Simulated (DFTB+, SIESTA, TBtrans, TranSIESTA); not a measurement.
# Transport through phenylene between two Li chains (relaxed at zero bias, lead layers held), part 3 of 4

Which level of theory is enough for the transmission of phenylene between two Li chains (relaxed at zero bias, lead layers held)? The current runs along the third cell vector; the first and last atoms are layers of the leads.

SIESTA 5.4.2, TranSIESTA 5.4.2, TBtrans 5.4.2, DFTB+ 25.1 and DFTB+ 25.1, with a numpy script; PBE, numerical atomic orbitals (DZP), PseudoDojo norm-conserving files converted to PSML; other levels are named step by step (the session's first sound run).

So far, conductance (G₀): step 5 (transmission at zero bias, case PBE, DZP) 0.349. Also open channels of the lead: step 5 0.999.

## Step 6: Self-consistent junction, 0 V, case basis SZP

This step: PBE, numerical atomic orbitals (SZP), PseudoDojo norm-conserving files converted to PSML; open system by non-equilibrium Green functions (TranSIESTA 5.4.2).

Changed here: basis SZP. A smaller basis is cheaper as a rule and a larger one more complete; the conductance shows what that is worth. The electrode was run again at this level first.

Input file DEV.fdf:

```
SystemLabel DEV
NumberOfAtoms 20
NumberOfSpecies 3
%block ChemicalSpeciesLabel
  1 3 Li
  2 6 C
  3 1 H
%endblock ChemicalSpeciesLabel
LatticeConstant 1.0 Ang
%block LatticeVectors
  10.798181 0.000000 0.000000
  0.000000 9.000000 0.000000
  0.000000 0.000000 33.299652
%endblock LatticeVectors
AtomicCoordinatesFormat Ang
%block AtomicCoordinatesAndAtomicSpecies
  5.399091 4.500000 1.475000 1
  5.399091 4.500000 4.425000 1
  5.399091 4.500000 7.375000 1
  5.399091 4.500000 10.172332 1
  5.399091 4.500000 13.204686 1
  5.399082 4.500000 15.196096 2
  7.599239 4.500000 15.429159 3
  3.198933 4.500000 15.429154 3
  6.609003 4.500000 15.935843 2
  4.189194 4.500000 15.935853 2
  6.608995 4.500000 17.363810 2
  4.189197 4.500000 17.363799 2
  7.599242 4.500000 17.870494 3
  3.198932 4.500000 17.870498 3
  5.399085 4.500000 18.103554 2
  5.399091 4.500000 20.094966 1
  5.399091 4.500000 23.127320 1
  5.399091 4.500000 25.924652 1
  5.399091 4.500000 28.874652 1
  5.399091 4.500000 31.824652 1
%endblock AtomicCoordinatesAndAtomicSpecies
XC.Functional GGA
XC.Authors PBE
PAO.BasisSize SZP
PAO.EnergyShift 0.01 Ry
PAO.SplitNorm 0.15
Mesh.Cutoff 300 Ry
ElectronicTemperature 300 K
Spin non-polarized
MaxSCFIterations 200
SCF.MustConverge true
SCF.DM.Tolerance 0.002
SCF.H.Tolerance 0.03 eV
TS.SCF.DM.Tolerance 0.0001
TS.SCF.H.Tolerance 2.205e-04 Ry
SCF.Mixer.Method Pulay
SCF.Mixer.Weight 0.1
SCF.Mixer.History 10
WriteMullikenPop 1
PAO.Polarization.NonPerturbative true
%block kgrid.MonkhorstPack
  1 0 0 0.0
  0 1 0 0.0
  0 0 5 0.0
%endblock kgrid.MonkhorstPack
%block TS.Elecs
  Left
  Right
%endblock TS.Elecs
%block TS.Elec.Left
  HS ELEC.TSHS
  DM-init bulk
  chemical-potential Left
  semi-inf-direction -A3
  electrode-position 1
  bulk true
  Eta 0.0001 eV
  Out-of-core true
  tbt.Out-of-core false
%endblock TS.Elec.Left
%block TS.Elec.Right
  HS ELEC.TSHS
  DM-init bulk
  chemical-potential Right
  semi-inf-direction +A3
  electrode-position end -1
  bulk true
  Eta 0.0001 eV
  Out-of-core true
  tbt.Out-of-core false
%endblock TS.Elec.Right
%block TS.ChemPots
  Left
  Right
%endblock TS.ChemPots
%block TS.ChemPot.Left
  mu V/2
  contour.eq
    begin
      C-Left
      T-Left
    end
%endblock TS.ChemPot.Left
%block TS.Contour.C-Left
  part circle
  from -70.0 eV + V/2 to -10 kT + V/2
  points 40
  method g-legendre
%endblock TS.Contour.C-Left
%block TS.Contour.T-Left
  part tail
  from prev to inf
  points 10
  method g-fermi
%endblock TS.Contour.T-Left
%block TS.ChemPot.Right
  mu -V/2
  contour.eq
    begin
      C-Right
      T-Right
    end
%endblock TS.ChemPot.Right
%block TS.Contour.C-Right
  part circle
  from -70.0 eV - V/2 to -10 kT - V/2
  points 40
  method g-legendre
%endblock TS.Contour.C-Right
%block TS.Contour.T-Right
  part tail
  from prev to inf
  points 10
  method g-fermi
%endblock TS.Contour.T-Right
TS.Elecs.Neglect.Principal true
TS.Contours.Eq.Pole 2.5 eV
%block TS.Contours.nEq
  neq
%endblock TS.Contours.nEq
%block TS.Contour.nEq.neq
  part line
  from -|V|/2 - 5 kT to |V|/2 + 5 kT
  delta 0.02 eV
  method mid-rule
%endblock TS.Contour.nEq.neq
SaveElectrostaticPotential true
DM.UseSaveDM true
SolutionMethod transiesta
TS.Voltage 0 eV
TS.SCF.dQ.Converge false
TS.Contours.nEq.Eta 0.005 eV
```

The run is started by

```sh
> OMP_NUM_THREADS=1 mpirun -n 2 siesta DEV.fdf > szp.scf0.out
```

The program printed:

```text
[...]
initatomlists: Number of atoms, orbitals, and projectors:     20   120   148
siesta: k-grid: Number of k-points = 3
ts: Voltage                                         =    0.0000 Volts
Attempting to read DM, EDM from TSDE file... Failed...
Attempting to read DM from file... Failed...
InitMesh: MESH = 120 x 96 x 360 = 4147200
[...]
iscf     Eharris(eV)        E_KS(eV)     FreeEng(eV)     dDmax    Ef(eV) dHmax(eV)
[...]
ts-scf:   11    -3069.080764    -3069.143673    -3069.143673  0.002873 -3.411644  0.065196
[...]
ts-q:    39.579     8.484     0.540     8.484     0.540  0.143E+00
ts-scf:   14    -3069.188156    -3069.186976    -3069.186976  0.000065 -3.411644  0.000772
[...]
SCF Convergence by DM+H criterion
max |DM_out - DM_in|         :     0.0000654076
max |H_out - H_in|      (eV) :     0.0007715190
     Q(TS) - Q(dev)          :     0.1431207011
SCF cycle converged after 14 iterations
Total charge                  [Q]  :     58.14312
Excess charge                [dQ]  :  1.43121E-01
siesta:         Total =   -2984.051470
siesta:         Fermi =      -3.411644
dhscf: Vacuum level (max, mean) =    1.695783    0.304147 eV
Job completed
```

The job ended after 71 s (2 MPI ranks of AMD EPYC 9R45, shared host; peak memory 0.99 GiB).

Numbers from this step:

| Quantity | Value |
| --- | --- |
| orbitals | 120 |
| excess charge of the open region | 0.143 e |

The open region is not held to a fixed charge; it ends 0.14 electron over neutrality, which is much: levels can be shifted. The largest force on an atom between the electrode layers and over 3 Å from them is 1.2 eV/Å.

## Step 7: Transmission at zero bias, case basis SZP

This step: PBE, numerical atomic orbitals (SZP), PseudoDojo norm-conserving files converted to PSML; open system by non-equilibrium Green functions (TBtrans 5.4.2).

Input file TBT.fdf:

```
TS.Voltage 0 eV
%block TBT.k
  1 0 0 0.0
  0 1 0 0.0
  0 0 1 0.0
%endblock TBT.k
%block TBT.Contour.line
  from -2.0125 eV to 2.0125 eV
  delta 0.025 eV
  method mid-rule
%endblock TBT.Contour.line
TBT.T.Bulk true
TBT.DOS.Gf true
TBT.T.Eig 3
TBT.Elecs.Eta 0.0001 eV
TBT.DOS.A true
TBT.Current.Orb true
%include DEV.fdf
```

The run is started by

```sh
> OMP_NUM_THREADS=1 mpirun -n 2 tbtrans TBT.fdf > szp.tbt0.out
```

The program printed:

```text
[set-up: chosen lines alone; mixer, timer, moment and ruler lines and repeats of a warning are left out throughout]
                           *  WELCOME TO TBtrans  *
reinit: Reading from file TBT.fdf
reinit: System Label: DEV
tbt: Number of transport k-points = 1
tbt: Electronic temperature (reference)             =  300.0000 K
tbt: No applied bias
tbt:           >> Electrodes <<
tbt: >> Left
tbt:   Chemical shift                               =    0.000000 eV
tbt:   Electronic temperature                       =  300.000000 K
[...]
tbt:   Electronic temperature                       =  300.000000 K
tbt:   Electrode self-energy imaginary Eta          =  0.1000E-03 eV
ts:              >> TBtrans contour <<
 Left principal cell is perfect!
 Right principal cell is perfect!
Region (14): [A]-device
  [ 4 -- 17 ]
  [ 1 -- 3 ]
  [ 4 -- 5 ]
  [ 18 -- 20 ]
  [ 16 -- 17 ]
Region (3): [TRI] device region
tbt: [memory] sum of electrode and sparse: 466.766 kB
tbt: Estimated file size of DEV.TBT.nc: 5.070 MB
[...]
Currents (ensure entire Fermi function window):
Left -> Right, V [V] / I [A]:  0.00000     V /  0.00000     A
Left -> Right, V [V] / P [W]:  0.00000     V /  0.00000     W
```

Wall time 0.9 s (2 MPI ranks); peak memory 0.19 GiB.

One spin; set to 0 where a lead has no channel. Transmission against energy, zero at the Fermi level:

```csv
energy (eV),transmission
-2.000,0
-1.900,0
-1.800,0
-1.700,0
-1.600,0
-1.500,0
-1.400,0
-1.300,0
-1.200,0
-1.100,0
-1.000,0
-0.900,0
-0.800,0
-0.700,1.6e-4
-0.600,8.7e-4
-0.500,0.00239
-0.400,0.00581
-0.300,0.0147
-0.200,0.0496
-0.100,0.536
-0.075,0.996
0.000,0.117
0.100,0.0190
0.200,0.00597
0.300,0.00237
0.400,0.00105
0.500,4.9e-4
0.600,2.3e-4
0.700,1.0e-4
0.800,4.0e-5
0.900,9.9e-6
1.000,1.5e-7
1.100,5.1e-6
1.200,2.5e-5
1.300,6.6e-5
1.400,1.4e-4
1.500,2.6e-4
1.600,4.7e-4
1.700,9.5e-4
1.800,0.00151
1.900,0.00219
2.000,0.00303
```

The conductance is 0.211 G0, 0.60 times that of the case PBE, DZP. That is a thermal mean; T at the Fermi level itself gives 0.117 G0. At the Fermi level one eigenchannel carries it, with T = 0.12. The thermopower is positive, since T(E) falls through the Fermi level.

## Step 8: The junction as a periodic cell, case GFN1-xTB

This step: GFN1-xTB Hamiltonian of the periodic cell between leads' self-energies (DFTB+ 25.1).

Changed here: GFN1-xTB. A cheaper Hamiltonian on the same geometry shows what the approximation costs. The periodic cell gives self-consistent charges, from which the Hamiltonian is then written out; one principal layer of the lead was run in the same way.

Input file dftb_in.hsd:

```
Geometry = GenFormat {
  <<< "geo.gen"
}
Hamiltonian = xTB {
  Method = "GFN1-xTB"
  SccTolerance = 1e-06
  MaxSccIterations = 300
  Mixer = Broyden {
    MixingParameter = 0.1
  }
  Filling = Fermi {
    Temperature [K] = 300
  }
  KPointsAndWeights = SupercellFolding {
    1 0 0
    0 1 0
    0 0 2
    0.0 0.0 0.0
  }
}
Options {
  WriteChargesAsText = Yes
}
Analysis {
  MullikenAnalysis = Yes
  PrintForces = Yes
}
ParserOptions {
  ParserVersion = 14
}
```

Input file geo.gen:

```
20 S
  Li C H
   1 1     5.399091     4.500000     1.475000
   2 1     5.399091     4.500000     4.425000
   3 1     5.399091     4.500000     7.375000
   4 1     5.399091     4.500000    10.172332
   5 1     5.399091     4.500000    13.204686
   6 2     5.399082     4.500000    15.196096
   7 3     7.599239     4.500000    15.429159
   8 3     3.198933     4.500000    15.429154
   9 2     6.609003     4.500000    15.935843
  10 2     4.189194     4.500000    15.935853
  11 2     6.608995     4.500000    17.363810
  12 2     4.189197     4.500000    17.363799
  13 3     7.599242     4.500000    17.870494
  14 3     3.198932     4.500000    17.870498
  15 2     5.399085     4.500000    18.103554
  16 1     5.399091     4.500000    20.094966
  17 1     5.399091     4.500000    23.127320
  18 1     5.399091     4.500000    25.924652
  19 1     5.399091     4.500000    28.874652
  20 1     5.399091     4.500000    31.824652
  0.0 0.0 0.0
  10.798181 0.000000 0.000000
  0.000000 9.000000 0.000000
  0.000000 0.000000 33.299652
```

The run is started by

```sh
> OMP_NUM_THREADS=2 dftb+ > dftb.out
```

The program printed:

```text
|  DFTB+ development version (commit: a23bfb2)
[...]
WARNING!
-> Dipole printed for extended system : value printed is not well defined
[...]
Mode:                        Static calculation
Self consistent charges:     Yes
SCC-tolerance:                 0.100000E-05
Max. scc iterations:                    300
[...]
Electronic solver:           Relatively robust
Mixer:                       Broyden mixer
[...]
-> parametrization:          GFN1-xTB
-> repulsion:                Yes
-> dispersion:               Yes
-> halogen bonding:          Yes
-> electrostatics:           Yes
   -> isotropic:             Yes
   -> anisotropic:           No
   -> third-order:           Yes
[...]
Included shells:            Li:  s, p
                             C:  s, p
                             H:  s, s2
[...]
***  Geometry step: 0
 iSCC Total electronic   Diff electronic      SCC error
    1   -0.18564295E+02    0.00000000E+00    0.12882338E+01
    2   -0.18621412E+02   -0.18564295E+02    0.88579214E+00
    3   -0.18008252E+02   -0.57117060E-01    0.74374405E+00
    4   -0.18622164E+02    0.61315945E+00    0.27942211E+00
    5   -0.18627344E+02   -0.61391216E+00    0.15914162E+00
    6   -0.18584720E+02   -0.51795092E-02    0.20760269E+00
    7   -0.18641508E+02    0.42623694E-01    0.69085473E-01
    8   -0.18643251E+02   -0.56788205E-01    0.53164680E-01
    9   -0.18644637E+02   -0.17425689E-02    0.50148688E-01
   10   -0.18645841E+02   -0.13864872E-02    0.14376587E-01
   11   -0.18646004E+02   -0.12036331E-02    0.46295223E-02
   12   -0.18645958E+02   -0.16343519E-03    0.76556195E-02
   13   -0.18646015E+02    0.46049363E-04    0.18239059E-02
   14   -0.18646018E+02   -0.56353098E-04    0.15718398E-02
   15   -0.18646016E+02   -0.33004825E-05    0.10278434E-02
   16   -0.18646012E+02    0.24820639E-05    0.56633295E-03
   17   -0.18646013E+02    0.33636371E-05    0.45272052E-03
   18   -0.18646012E+02   -0.38379609E-06    0.20628078E-03
   19   -0.18646012E+02    0.67653501E-06    0.14835518E-03
[...]
20   -0.18646013E+02   -0.20511477E-06    0.25457500E-04
   21   -0.18646013E+02   -0.44855253E-06    0.17065834E-04
   22   -0.18646013E+02    0.31910282E-07    0.47235644E-05
   23   -0.18646012E+02    0.48913126E-07    0.13823092E-05
[...]
24   -0.18646012E+02    0.11785435E-07    0.25378623E-06
Total Energy:                      -18.4341506748 H         -501.6188 eV
Extrapolated to 0K:                -18.4350423938 H         -501.6430 eV
Total Mermin free energy:          -18.4359341129 H         -501.6673 eV
```

Numbers from this step:

- Fermi energy: -9.931 eV

(Part 3 of 4 ends here.)

[Logs are printed without paths, hosts, clocks, repeated set-up lines and the standing remarks that a program may print on its own settings, such as how far it seeks lower states.]

[Hosts, paths, dates, database ids (printed as entryN), source tags and the programs' standing remarks are cut or masked in the printed files.]

[The hand estimate by Mott's formula is printed only where it lies within 25 % of the full integral.]
